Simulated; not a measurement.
**The (110) face of zinc-blende SiC (18-atom slab): surface electronic structure**

How far below the vacuum do the levels of the (110) face of zinc-blende SiC (18-atom slab) lie, and where along the normal do they sit?

Program: an electronic-structure code. Level of theory: DFT, PBEsol, plane-wave PAW, scalar-relativistic; PAW set soft_1. Results are calculated unless marked as measured.

### 1. The structure

The cell holds 18 atoms: 9 C and 9 Si. Its edges and angles: a = 3.083 Å, b = 4.360 Å, c = 26.632 Å, α = 90.0°, β = 90.0°, γ = 90.0°. It derives from SiC. How the cell was made: stoichiometric; both faces alike; atomic planes: 9. Regions: L1, 2 atoms (1 Si and 1 C); L2, 2 atoms (1 C and 1 Si); L3, 2 atoms (1 C and 1 Si); mid, 2 atoms (1 Si and 1 C); rest, 10 atoms (5 Si and 5 C). Vacuum lies along c.

### 2. Relaxation

The cut or typed positions aren't at rest, and spectra shift with geometry, so the relaxation comes first. 6 atoms are held to stand for the bulk.

File input.yaml:

```yaml
crystal:
  lattice:
    - [3.082985566, 0.0, 0.0]
    - [0.0, 4.36, 0.0]
    - [0.0, 0.0, 26.6319422639]
  atoms:
    - { symbol: C, position: [0.5, 0.25, 0.737157736] }
    - { symbol: Si, position: [0.0, 0.0, 0.722138178] }
    - { symbol: Si, position: [0.5, 0.5, 0.673644051] }
    - { symbol: C, position: [0.0, 0.75, 0.673644051] }
    - { symbol: Si, position: [0.0, 0.0, 0.615762701] }
    - { symbol: C, position: [0.5, 0.25, 0.615762701] }
    - { symbol: Si, position: [0.5, 0.5, 0.55788135] }
    - { symbol: C, position: [0.0, 0.75, 0.55788135] }
    - { symbol: Si, position: [0.0, 0.0, 0.5] }
    - { symbol: C, position: [0.5, 0.25, 0.5] }
    - { symbol: Si, position: [0.5, 0.5, 0.44211865] }
    - { symbol: C, position: [0.0, 0.75, 0.44211865] }
    - { symbol: Si, position: [0.0, 0.0, 0.384237299] }
    - { symbol: C, position: [0.5, 0.25, 0.384237299] }
    - { symbol: Si, position: [0.5, 0.5, 0.326355949] }
    - { symbol: C, position: [0.0, 0.75, 0.326355949] }
    - { symbol: Si, position: [0.0, 0.0, 0.277861822] }
    - { symbol: C, position: [0.5, 0.25, 0.262842264] }
kpoints:
  mp_grid: { grid: [8, 6, 1] }
scf:
  occupations: { method: fermi_dirac, width: 0.02 }
  n_extra_bands: 14
hamiltonian:
  xc: pbesol
  pseudopotentials: { kind: paw, paw: { folder: soft_1 }, xc_functional: pbe }
output:
  forces: true
  write_potential: true
  volumetric_format: []
relax:
  f_tol: 0.03
  max_steps: 45
  constraints: [{ sites: [6, 7, 8, 9, 10, 11] }]
```

Started as:

```sh
> dft run input.yaml --threads 4 --pin off --max-ram 11264MiB --backend cpu --events-out ev --progress --plain --runs-dir out
```

Numbers of over 12 decimals in the logs are rounded to 6 here.

The log of the run:

```text
scf.n_extra_bands = 14 over 36 filled bands (N_el = 72.0): the run solves 50 bands
Engine: dft, x86_64-unknown-linux-gnu
Pseudopotentials: kind: paw
Pseudopotential: C, paw, valence charge 4, recommended cutoff 420 eV (normal), soft_1/C.paw
Pseudopotential: Si, paw, valence charge 4, recommended cutoff 420 eV (normal), soft_1/Si.paw
Functional definition: PBEsol
  exchange = pbesol_x
  correlation = pbesol_c
Crystal: 18 atoms, lattice volume = 357.982 Å³
Basis set: ecut = 420 eV, 6981 PW (Γ), exchange–correlation on 48×60×360 points (8 copies of the dense FFT grid, shifted against one another)
Bands: 50, of which v1, the nominal top of the filled ones, is band 36 counted from 1 (35 counted from 0)
Symmetry: 4 space group operations
Space group: Pmm2 (ITA 25), of the structure as read, at distance tolerance 7.1e-5 Å
k-points: 20 of 48 (time reversal used)
Non-local potential: C, projectors of the file, l = 0: 2, l = 1: 2, l = 2: 1
Non-local potential: Si, projectors of the file, l = 0: 2, l = 1: 2, l = 2: 1
PAW form: soft (Blöchl's): semilocal exchange-correlation on the pseudo side does not see the compensation charge
PAW frozen core: C, regenerated for the run's functional, and the local potential with it (the file was generated under x = pbe(κ = 0.804, μ = 0.219515), c = pbe(β = 0.066725))
PAW frozen core: Si, regenerated for the run's functional, and the local potential with it (the file was generated under x = pbe(κ = 0.804, μ = 0.219515), c = pbe(β = 0.066725))
PAW one-centre angular grid: C, 110 points (default); XC on 64 Gauss nodes
PAW one-centre angular grid: Si, 110 points (default); XC on 64 Gauss nodes
Initial density: superposition of atomic densities (neutral atoms: chi_scale 0, normalization atom)
Initial wavefunctions: pseudopotential atomic-orbital guess
Functional: x = pbesol(κ = 0.804, μ = 0.123457), c = pbesol(β = 0.046)
SCF iter   1: F=—  HF=-7827.864443 eV  |F-HF|=—  |Δ(HF+E_count)|=         —  Δρ=1.06e-1  dr2=5.33e1  ethr=3.10e-3  ⟨swp⟩=10.2  Hψ=6169  notcnv=0  defer=50
preconditioner: auto → Resta (q_TF=auto, 2.088 Å⁻¹)  ε∞=3.0  [insulator: Δε(μ)=1.739 eV  Ē_g=11.706 eV  σ=0.020 eV  W_gap=1.00  n_scr=48 (ndim 8)  ℏωp=16.7 eV  f_vac=0.402  D(μ)=0.00/eV (n_scr^D=0)  ε∞_Penn≈3.0  vacuum switching on, ρ_ref=9.9e-3 e/Å³]
SCF iter   2: F=—  HF=-7812.046683 eV  |F-HF|=—  |Δ(HF+E_count)|=    1.58e1  Δρ=3.16e-2  dr2=3.66e0  ethr=3.10e-3  ⟨swp⟩=4.2  Hψ=2825  notcnv=0  defer=155
preconditioner: auto → LDOS  [insulator: Δε(μ)=0.212 eV  Ē_g=10.861 eV  σ=0.020 eV  W_gap=0.67  n_scr=48 (ndim 8)  ℏωp=16.7 eV  f_vac=0.404  D(μ)=1.50/eV (n_scr^D=6)  ε∞_Penn≈3.4  β→1.0]
SCF iter   3: F=—  HF=-7811.278162 eV  |F-HF|=—  |Δ(HF+E_count)|=   7.69e-1  Δρ=7.85e-3  dr2=1.99e-1  ethr=3.10e-3  ⟨swp⟩=4.3  Hψ=2152  notcnv=0  defer=147
SCF iter   4: F=—  HF=-7811.274393 eV  |F-HF|=—  |Δ(HF+E_count)|=   3.77e-3  Δρ=4.64e-3  dr2=2.07e-1  ethr=2.76e-4  ⟨swp⟩=5.3  Hψ=2467  notcnv=0  defer=147
SCF iter   5: F=—  HF=-7811.240922 eV  |F-HF|=—  |Δ(HF+E_count)|=   3.35e-2  Δρ=1.11e-3  dr2=8.08e-3  ethr=2.76e-4  ⟨swp⟩=3.1  Hψ=1735  notcnv=0  defer=147
SCF iter   6: F=—  HF=-7811.240132 eV  |F-HF|=—  |Δ(HF+E_count)|=   7.90e-4  Δρ=4.48e-4  dr2=1.46e-3  ethr=1.12e-5  ⟨swp⟩=3.4  Hψ=1917  notcnv=0  defer=147
SCF iter   7: F=—  HF=-7811.239994 eV  |F-HF|=—  |Δ(HF+E_count)|=   1.38e-4  Δρ=1.47e-4  dr2=7.51e-5  ethr=2.03e-6  ⟨swp⟩=2.0  Hψ=1471  notcnv=0  defer=147
SCF iter   8: F=-7811.240031 eV  HF=-7811.240023 eV  |F-HF|=7.86e-6  |Δ(HF+E_count)|=   2.94e-5  Δρ=5.12e-5  dr2=7.09e-6  ethr=3.12e-8  ⟨swp⟩=14.2  Hψ=11117  notcnv=0
SCF 1 converged in 8 iterations: F = -7811.240031 eV  dr2 = 7.09e-6
  greatest PAW one-centre occupation: 0.662 electrons in one spin orbital (limit 2), on the C atom at site 0 (counted from 0), in its partial waves of l = 0
relax step   1: F+E_penalty+E_count = -7811.24003090 eV  Δ(F+E_penalty+E_count) = +0.000e0 eV  max|allowed force component| = 5.943e0 eV/Å  Δτ_max = 0.0000 Å  (8 SCF iters, dr2 threshold 2.25e-5 eV, accepted)
Initial density: handed on by an earlier stage of this run
Initial wavefunctions: those handed on with the density
iter 1 solved again at ethr=6.86e-4 eV; its pass at ethr=3.10e-3 eV (dr2=4.94e-1 eV) is discarded
SCF iter   1: F=—  HF=-7812.736126 eV  |F-HF|=—  |Δ(HF+E_count)|=         —  Δρ=1.07e-2  dr2=5.01e-1  ethr=6.86e-4  ⟨swp⟩=2.1  Hψ=4690  notcnv=0  defer=124
preconditioner: auto → Resta (q_TF=auto, 2.088 Å⁻¹)  ε∞=3.4  [insulator: Δε(μ)=0.253 eV  Ē_g=10.764 eV  σ=0.020 eV  W_gap=1.00  n_scr=48 (ndim 8)  ℏωp=16.7 eV  f_vac=0.419  D(μ)=0.01/eV (n_scr^D=0)  ε∞_Penn≈3.4  vacuum switching on, ρ_ref=8.4e-3 e/Å³]
SCF iter   2: F=—  HF=-7812.613253 eV  |F-HF|=—  |Δ(HF+E_count)|=   1.23e-1  Δρ=3.62e-3  dr2=6.28e-2  ethr=6.86e-4  ⟨swp⟩=3.0  Hψ=1707  notcnv=0  defer=124
preconditioner: auto → LDOS  [insulator: Δε(μ)=0.083 eV  Ē_g=10.747 eV  σ=0.020 eV  W_gap=0.77  n_scr=48 (ndim 8)  ℏωp=16.7 eV  f_vac=0.418  D(μ)=0.50/eV (n_scr^D=4)  ε∞_Penn≈3.4  β→1.0]
SCF iter   3: F=—  HF=-7812.607127 eV  |F-HF|=—  |Δ(HF+E_count)|=   6.13e-3  Δρ=1.10e-3  dr2=9.60e-3  ethr=8.72e-5  ⟨swp⟩=3.6  Hψ=1950  notcnv=0  defer=134
SCF iter   4: F=—  HF=-7812.606162 eV  |F-HF|=—  |Δ(HF+E_count)|=   9.65e-4  Δρ=4.55e-4  dr2=3.05e-3  ethr=1.33e-5  ⟨swp⟩=3.4  Hψ=2065  notcnv=0  defer=134
SCF iter   5: F=—  HF=-7812.605753 eV  |F-HF|=—  |Δ(HF+E_count)|=   4.10e-4  Δρ=2.50e-4  dr2=7.23e-4  ethr=4.24e-6  ⟨swp⟩=2.2  Hψ=1500  notcnv=0  defer=134
SCF iter   6: F=—  HF=-7812.605607 eV  |F-HF|=—  |Δ(HF+E_count)|=   1.45e-4  Δρ=9.00e-5  dr2=8.93e-5  ethr=1.00e-6  ⟨swp⟩=2.2  Hψ=1450  notcnv=0  defer=134
SCF iter   7: F=-7812.605585 eV  HF=-7812.605589 eV  |F-HF|=4.50e-6  |Δ(HF+E_count)|=   1.78e-5  Δρ=2.60e-5  dr2=6.61e-6  ethr=1.24e-7  ⟨swp⟩=14.2  Hψ=10940  notcnv=0
SCF 2 converged in 7 iterations: F = -7812.605585 eV  dr2 = 6.61e-6
  greatest PAW one-centre occupation: 0.662 electrons in one spin orbital (limit 2), on the C atom at site 17 (counted from 0), in its partial waves of l = 0
relax step   2: F+E_penalty+E_count = -7812.60558483 eV  Δ(F+E_penalty+E_count) = -1.366e0 eV  max|allowed force component| = 2.690e0 eV/Å  Δτ_max = 0.1728 Å  (7 SCF iters, dr2 threshold 1.00e-4 eV, accepted)
iter 1 solved again at ethr=8.27e-4 eV; its pass at ethr=3.10e-3 eV (dr2=5.95e-1 eV) is discarded
SCF iter   1: F=—  HF=-7813.295123 eV  |F-HF|=—  |Δ(HF+E_count)|=         —  Δρ=1.09e-2  dr2=6.06e-1  ethr=8.27e-4  ⟨swp⟩=1.9  Hψ=3961  notcnv=0  defer=132
preconditioner: auto → Resta (q_TF=auto, 2.088 Å⁻¹)  ε∞=3.4  [insulator: Δε(μ)=0.250 eV  Ē_g=10.851 eV  σ=0.020 eV  W_gap=1.00  n_scr=48 (ndim 8)  ℏωp=16.7 eV  f_vac=0.423  D(μ)=0.01/eV (n_scr^D=0)  ε∞_Penn≈3.4  vacuum switching on, ρ_ref=8.5e-3 e/Å³]
SCF iter   2: F=—  HF=-7813.111275 eV  |F-HF|=—  |Δ(HF+E_count)|=   1.84e-1  Δρ=3.30e-3  dr2=6.50e-2  ethr=8.27e-4  ⟨swp⟩=3.1  Hψ=1723  notcnv=0  defer=132
preconditioner: auto → LDOS  [insulator: Δε(μ)=0.128 eV  Ē_g=10.825 eV  σ=0.020 eV  W_gap=0.92  n_scr=48 (ndim 8)  ℏωp=16.7 eV  f_vac=0.422  D(μ)=0.16/eV (n_scr^D=2)  ε∞_Penn≈3.4  β→1.0]
SCF iter   3: F=—  HF=-7813.093976 eV  |F-HF|=—  |Δ(HF+E_count)|=   1.73e-2  Δρ=1.14e-3  dr2=1.17e-2  ethr=9.02e-5  ⟨swp⟩=3.6  Hψ=2049  notcnv=0  defer=137
SCF iter   4: F=—  HF=-7813.092693 eV  |F-HF|=—  |Δ(HF+E_count)|=   1.28e-3  Δρ=5.05e-4  dr2=4.32e-3  ethr=1.62e-5  ⟨swp⟩=3.9  Hψ=2167  notcnv=0  defer=137
SCF iter   5: F=—  HF=-7813.091947 eV  |F-HF|=—  |Δ(HF+E_count)|=   7.46e-4  Δρ=1.79e-4  dr2=1.91e-4  ethr=6.00e-6  ⟨swp⟩=2.4  Hψ=1429  notcnv=0  defer=138
SCF iter   6: F=-7813.091931 eV  HF=-7813.091936 eV  |F-HF|=5.20e-6  |Δ(HF+E_count)|=   1.07e-5  Δρ=5.26e-5  dr2=1.77e-5  ethr=1.39e-7  ⟨swp⟩=12.4  Hψ=10572  notcnv=0
SCF 3 converged in 6 iterations: F = -7813.091931 eV  dr2 = 1.77e-5
  greatest PAW one-centre occupation: 0.660 electrons in one spin orbital (limit 2), on the C atom at site 17 (counted from 0), in its partial waves of l = 0
relax step   3: F+E_penalty+E_count = -7813.09193087 eV  Δ(F+E_penalty+E_count) = -4.863e-1 eV  max|allowed force component| = 5.122e-1 eV/Å  Δτ_max = 0.1212 Å  (6 SCF iters, dr2 threshold 1.00e-4 eV, accepted)
SCF iter   1: F=—  HF=-7813.121067 eV  |F-HF|=—  |Δ(HF+E_count)|=         —  Δρ=2.40e-3  dr2=2.80e-2  ethr=2.53e-3  ⟨swp⟩=4.9  Hψ=2469  notcnv=0  defer=141
preconditioner: auto → Resta (q_TF=auto, 2.088 Å⁻¹)  ε∞=3.4  [insulator: Δε(μ)=0.172 eV  Ē_g=10.767 eV  σ=0.020 eV  W_gap=0.97  n_scr=48 (ndim 8)  ℏωp=16.7 eV  f_vac=0.419  D(μ)=0.06/eV (n_scr^D=0)  ε∞_Penn≈3.4  vacuum switching on, ρ_ref=8.4e-3 e/Å³]
SCF iter   2: F=—  HF=-7813.113198 eV  |F-HF|=—  |Δ(HF+E_count)|=   7.87e-3  Δρ=1.17e-3  dr2=5.20e-3  ethr=3.88e-5  ⟨swp⟩=3.8  Hψ=2086  notcnv=0  defer=141
SCF iter   3: F=—  HF=-7813.112416 eV  |F-HF|=—  |Δ(HF+E_count)|=   7.82e-4  Δρ=3.99e-4  dr2=1.54e-3  ethr=7.22e-6  ⟨swp⟩=2.4  Hψ=1607  notcnv=0  defer=141
SCF iter   4: F=—  HF=-7813.112252 eV  |F-HF|=—  |Δ(HF+E_count)|=   1.64e-4  Δρ=1.37e-4  dr2=1.06e-4  ethr=2.14e-6  ⟨swp⟩=2.3  Hψ=1458  notcnv=0  defer=141
SCF iter   5: F=-7813.112263 eV  HF=-7813.112268 eV  |F-HF|=4.49e-6  |Δ(HF+E_count)|=   1.50e-5  Δρ=4.20e-5  dr2=1.48e-5  ethr=2.28e-8  ⟨swp⟩=12.0  Hψ=10127  notcnv=0
SCF 4 converged in 5 iterations: F = -7813.112263 eV  dr2 = 1.48e-5
  greatest PAW one-centre occupation: 0.656 electrons in one spin orbital (limit 2), on the C atom at site 17 (counted from 0), in its partial waves of l = 0
relax step   4: F+E_penalty+E_count = -7813.11226302 eV  Δ(F+E_penalty+E_count) = -2.033e-2 eV  max|allowed force component| = 3.565e-1 eV/Å  Δτ_max = 0.0674 Å  (5 SCF iters, dr2 threshold 1.64e-5 eV, accepted)
SCF iter   1: F=—  HF=-7813.129622 eV  |F-HF|=—  |Δ(HF+E_count)|=         —  Δρ=1.23e-3  dr2=9.07e-3  ethr=9.55e-5  ⟨swp⟩=5.7  Hψ=2632  notcnv=0  defer=139
preconditioner: auto → Resta (q_TF=auto, 2.088 Å⁻¹)  ε∞=3.4  [insulator: Δε(μ)=0.203 eV  Ē_g=10.780 eV  σ=0.020 eV  W_gap=0.99  n_scr=48 (ndim 8)  ℏωp=16.7 eV  f_vac=0.422  D(μ)=0.03/eV (n_scr^D=0)  ε∞_Penn≈3.4  vacuum switching on, ρ_ref=8.4e-3 e/Å³]
SCF iter   2: F=—  HF=-7813.127713 eV  |F-HF|=—  |Δ(HF+E_count)|=   1.91e-3  Δρ=6.07e-4  dr2=1.33e-3  ethr=1.26e-5  ⟨swp⟩=2.7  Hψ=1956  notcnv=0  defer=139
SCF iter   3: F=—  HF=-7813.127502 eV  |F-HF|=—  |Δ(HF+E_count)|=   2.11e-4  Δρ=2.73e-4  dr2=3.26e-4  ethr=1.85e-6  ⟨swp⟩=2.4  Hψ=1455  notcnv=0  defer=139
SCF iter   4: F=—  HF=-7813.127490 eV  |F-HF|=—  |Δ(HF+E_count)|=   1.18e-5  Δρ=6.13e-5  dr2=1.87e-5  ethr=4.53e-7  ⟨swp⟩=2.5  Hψ=1583  notcnv=0  defer=139
SCF iter   5: F=-7813.127494 eV  HF=-7813.127495 eV  |F-HF|=1.04e-6  |Δ(HF+E_count)|=   4.65e-6  Δρ=1.81e-5  dr2=3.15e-6  ethr=1.10e-8  ⟨swp⟩=13.4  Hψ=9912  notcnv=0
SCF 5 converged in 5 iterations: F = -7813.127494 eV  dr2 = 3.15e-6
  Residual-converged pass: ⟨swp⟩=1.0  Hψ=1080  notcnv=0  max |occ|·‖R‖ = 7.0e-9 eV (tolerance 1.0e-8 eV)  dr2=3.15e-6  dr2_onsite=2.48e-8  max |Δocc| = 1.3e-13
  greatest PAW one-centre occupation: 0.658 electrons in one spin orbital (limit 2), on the C atom at site 17 (counted from 0), in its partial waves of l = 0
relax step   5: F+E_penalty+E_count = -7813.12749364 eV  Δ(F+E_penalty+E_count) = -1.523e-2 eV  max|allowed force component| = 1.266e-1 eV/Å  Δτ_max = 0.0349 Å  (5 SCF iters, dr2 threshold 7.94e-6 eV, accepted)
SCF iter   1: F=—  HF=-7813.129204 eV  |F-HF|=—  |Δ(HF+E_count)|=         —  Δρ=4.42e-4  dr2=1.30e-3  ethr=4.23e-6  ⟨swp⟩=3.0  Hψ=2317  notcnv=0  defer=139
preconditioner: auto → Resta (q_TF=auto, 2.088 Å⁻¹)  ε∞=3.4  [insulator: Δε(μ)=0.186 eV  Ē_g=10.778 eV  σ=0.020 eV  W_gap=0.98  n_scr=48 (ndim 8)  ℏωp=16.7 eV  f_vac=0.422  D(μ)=0.04/eV (n_scr^D=0)  ε∞_Penn≈3.4  vacuum switching on, ρ_ref=8.4e-3 e/Å³]
SCF iter   2: F=—  HF=-7813.128792 eV  |F-HF|=—  |Δ(HF+E_count)|=   4.12e-4  Δρ=1.85e-4  dr2=1.42e-4  ethr=1.81e-6  ⟨swp⟩=2.1  Hψ=1571  notcnv=0  defer=139
SCF iter   3: F=—  HF=-7813.128751 eV  |F-HF|=—  |Δ(HF+E_count)|=   4.13e-5  Δρ=6.81e-5  dr2=3.10e-5  ethr=1.97e-7  ⟨swp⟩=2.5  Hψ=1562  notcnv=0  defer=139
SCF iter   4: F=-7813.128745 eV  HF=-7813.128746 eV  |F-HF|=5.19e-7  |Δ(HF+E_count)|=   5.27e-6  Δρ=2.12e-5  dr2=1.37e-6  ethr=2.81e-9  ⟨swp⟩=11.6  Hψ=9833  notcnv=0
SCF 6 converged in 4 iterations: F = -7813.128745 eV  dr2 = 1.37e-6
relax step   6: F+E_penalty+E_count = -7813.12874502 eV  Δ(F+E_penalty+E_count) = -1.251e-3 eV  max|allowed force component| = 6.931e-3 eV/Å  Δτ_max = 0.0049 Å  (4 SCF iters, dr2 threshold 2.02e-6 eV, accepted)
iter 1 solved again at ethr=1.90e-9 eV; its pass at ethr=3.10e-3 eV (dr2=1.37e-6 eV) is discarded
SCF iter   1: F=—  HF=-7813.128793 eV  |F-HF|=—  |Δ(HF+E_count)|=         —  Δρ=2.13e-5  dr2=1.37e-6  ethr=1.90e-9  ⟨swp⟩=1.0  Hψ=2480  notcnv=0  defer=139
preconditioner: auto → Resta (q_TF=auto, 2.088 Å⁻¹)  ε∞=3.4  [insulator: Δε(μ)=0.189 eV  Ē_g=10.778 eV  σ=0.020 eV  W_gap=0.98  n_scr=48 (ndim 8)  ℏωp=16.7 eV  f_vac=0.422  D(μ)=0.04/eV (n_scr^D=0)  ε∞_Penn≈3.4  vacuum switching on, ρ_ref=8.4e-3 e/Å³]
SCF iter   2: F=—  HF=-7813.128745 eV  |F-HF|=—  |Δ(HF+E_count)|=   4.75e-5  Δρ=1.06e-5  dr2=3.30e-7  ethr=1.90e-9  ⟨swp⟩=2.6  Hψ=1473  notcnv=0  defer=139
SCF iter   3: F=-7813.128745 eV  HF=-7813.128745 eV  |F-HF|=1.31e-8  |Δ(HF+E_count)|=   1.44e-9  Δρ=5.33e-6  dr2=8.25e-8  ethr=1.39e-10  ⟨swp⟩=11.0  Hψ=7570  notcnv=0
SCF 7 converged in 3 iterations: F = -7813.128745 eV  dr2 = 8.25e-8
relax step   7: F+E_penalty+E_count = -7813.12874542 eV  Δ(F+E_penalty+E_count) = -3.995e-7 eV  max|allowed force component| = 6.978e-3 eV/Å  Δτ_max = 0.0000 Å  (3 SCF iters, accepted)
NSCF: frozen V_eff on 20 k-points
the band table was solved once a step of the walk had ended and its energy, with any forces and stress, was formed, with the checks that follow a solve (7444 applications of the Hamiltonian). They found nothing against the state; the energy, forces and stress were not computed again (output.eigenvalues in the input reference)
WARN: The output density's exchange-correlation potential varies sharply where the density is thin. Do not read a vacuum level from v_tot or v_xc, or from such a field of the output density. On a cell that repeats whose density bears no net charge and no dipole along the vacuum's axis use v_es (v_loc + v_h of the components); under efield.dipole_correction with no amplitude use v_es + v_field, which holds any externa [...]
SCF converged after 3 iterations
Free energy (F): -7813.128745 eV
Harris-Foulkes:  -7813.128745 eV  (|F-HF|=1.31e-8)
Internal energy: -7813.128655 eV  (E = F + TS)
E sigma→0 (E₀):  -7813.128700 eV
Entropy (-TS):   -0.000091 eV (-0.005 meV/atom)
Fermi energy:    2.620904 eV
--- Per-component energies (eV) ---
  E_band       = -271.229889
  E_kinetic    = 1188.498972
  E_local      = -37140.319963  (includes V_loc(G=0)·N_el)
  E_nonlocal   = 410.209960
  E_hartree    = 18162.870127
  E_xc         = -939.097760
  E_vxc        = -970.851649  (∫ρ·V_xc dr)
  E_paw        = -5344.431857  (= ΣΔE_a)
  E_vpaw       = -84.525357  (= ΣTr[D̂ρ^β])
  E_aug_tail   = 0.000450  (compensation charges beyond the density's cutoff)
  E_ewald      = 15848.667466
  E_core_change = 0.473951  (= ΣΔE_core)
  E_smearing   = -0.000091  (= −TS)
  E_closure    = 0.000000  (closes the sum)
  Σ components = -7813.128745   (vs F -7813.128745, Δ=0.00e0)
--- Forces (eV/Å), atoms counted from 1 ---
  atom   1  C      0.00000000     0.00190804     0.00241484
  atom   2  Si    -0.00000000    -0.00364330    -0.00697812
  atom   3  Si     0.00000000    -0.00255832     0.00677221
  atom   4  C      0.00000000     0.00444167    -0.00282563
  atom   5  Si     0.00000000     0.00118771    -0.00162250
  atom   6  C      0.00000000    -0.00339328    -0.00089102
  atom   7  Si     0.00000000    -0.03910532     0.04829189
  atom   8  C      0.00000000    -0.02574801    -0.03486149
  atom   9  Si     0.00000000     0.09590836     0.00000000
  atom  10  C      0.00000000     0.03838541     0.00000000
  atom  11  Si     0.00000000    -0.03910532    -0.04829189
  atom  12  C      0.00000000    -0.02574801     0.03486149
  atom  13  Si     0.00000000     0.00118771     0.00162250
  atom  14  C      0.00000000    -0.00339328     0.00089102
  atom  15  Si     0.00000000    -0.00255832    -0.00677221
  atom  16  C      0.00000000     0.00444167     0.00282563
  atom  17  Si    -0.00000000    -0.00364330     0.00697812
  atom  18  C      0.00000000     0.00190804    -0.00241484
  max |Σ_I F_I| component: 4.72e-4 eV/Å
--- Band table (eV; the first three rows and the last of 20) ---
  k-point 0: bands = [... 32 lower, 1.7988, 1.9201, 2.0740, 2.1378, 3.6382, 4.2783, 5.1054, 5.4253, ... 10 higher]
  k-point 1: bands = [... 32 lower, 1.5537, 1.6052, 1.9430, 2.1603, 3.9109, 4.5173, 5.2720, 5.4794, ... 10 higher]
  k-point 2: bands = [... 32 lower, 1.0438, 1.1280, 2.0055, 2.0343, 4.5813, 4.8993, 5.2952, 5.6174, ... 10 higher]
  k-point 19: bands = [... 32 lower, 0.5915, 0.7449, 2.3942, 2.5259, 4.1073, 4.2189, 6.7997, 6.8612, ... 10 higher]
--- Relaxed structure (7 steps of the walk, 7 accepted, 0 SCFs on fresh bases) ---
  F+E_penalty+E_count = -7813.12874542 eV   max|allowed force component| = 6.978e-3 eV/Å
  atoms:
    - { symbol: C, position: [0.5, 0.244496, 0.731103] }
    - { symbol: Si, position: [0, 0.049339, 0.721962] }
    - { symbol: Si, position: [0.5, 0.499955, 0.675464] }
    - { symbol: C, position: [0, 0.744110, 0.673994] }
    - { symbol: Si, position: [0, 0.00301707, 0.615253] }
    - { symbol: C, position: [0.5, 0.253150, 0.615831] }
    - { symbol: Si, position: [0.5, 0.500000, 0.557881] }
    - { symbol: C, position: [0.0, 0.75, 0.557881] }
    - { symbol: Si, position: [0.0, 0.0, 0.500000] }
    - { symbol: C, position: [0.5, 0.250000, 0.500000] }
    - { symbol: Si, position: [0.5, 0.500000, 0.442119] }
    - { symbol: C, position: [0.0, 0.75, 0.442119] }
    - { symbol: Si, position: [0.0, 0.00301707, 0.384747] }
    - { symbol: C, position: [0.5, 0.253150, 0.384169] }
    - { symbol: Si, position: [0.5, 0.499955, 0.324536] }
    - { symbol: C, position: [0, 0.744110, 0.326006] }
    - { symbol: Si, position: [0, 0.049339, 0.278038] }
    - { symbol: C, position: [0.5, 0.244496, 0.268897] }
```

The job ended after 2.2 min (4 threads of Intel Xeon at 2.50GHz (Skylake/Cascade Lake), shared host; peak memory 0.84 GiB; 5.9 min of CPU time).

[end of part 1 of 3]

[Logs are printed without paths, hosts, clocks, repeated set-up lines and the standing remarks that a program may print on its own settings, such as how far it seeks lower states.]

[Hosts, paths, dates, database ids (printed as entryN), source tags and the programs' standing remarks are cut or masked in the printed files.]

[Maps of the electrostatic potential energy from the program leave out the sawtooth potential of an applied field or a dipole correction, so their vacuum need not be flat; work functions include it.]
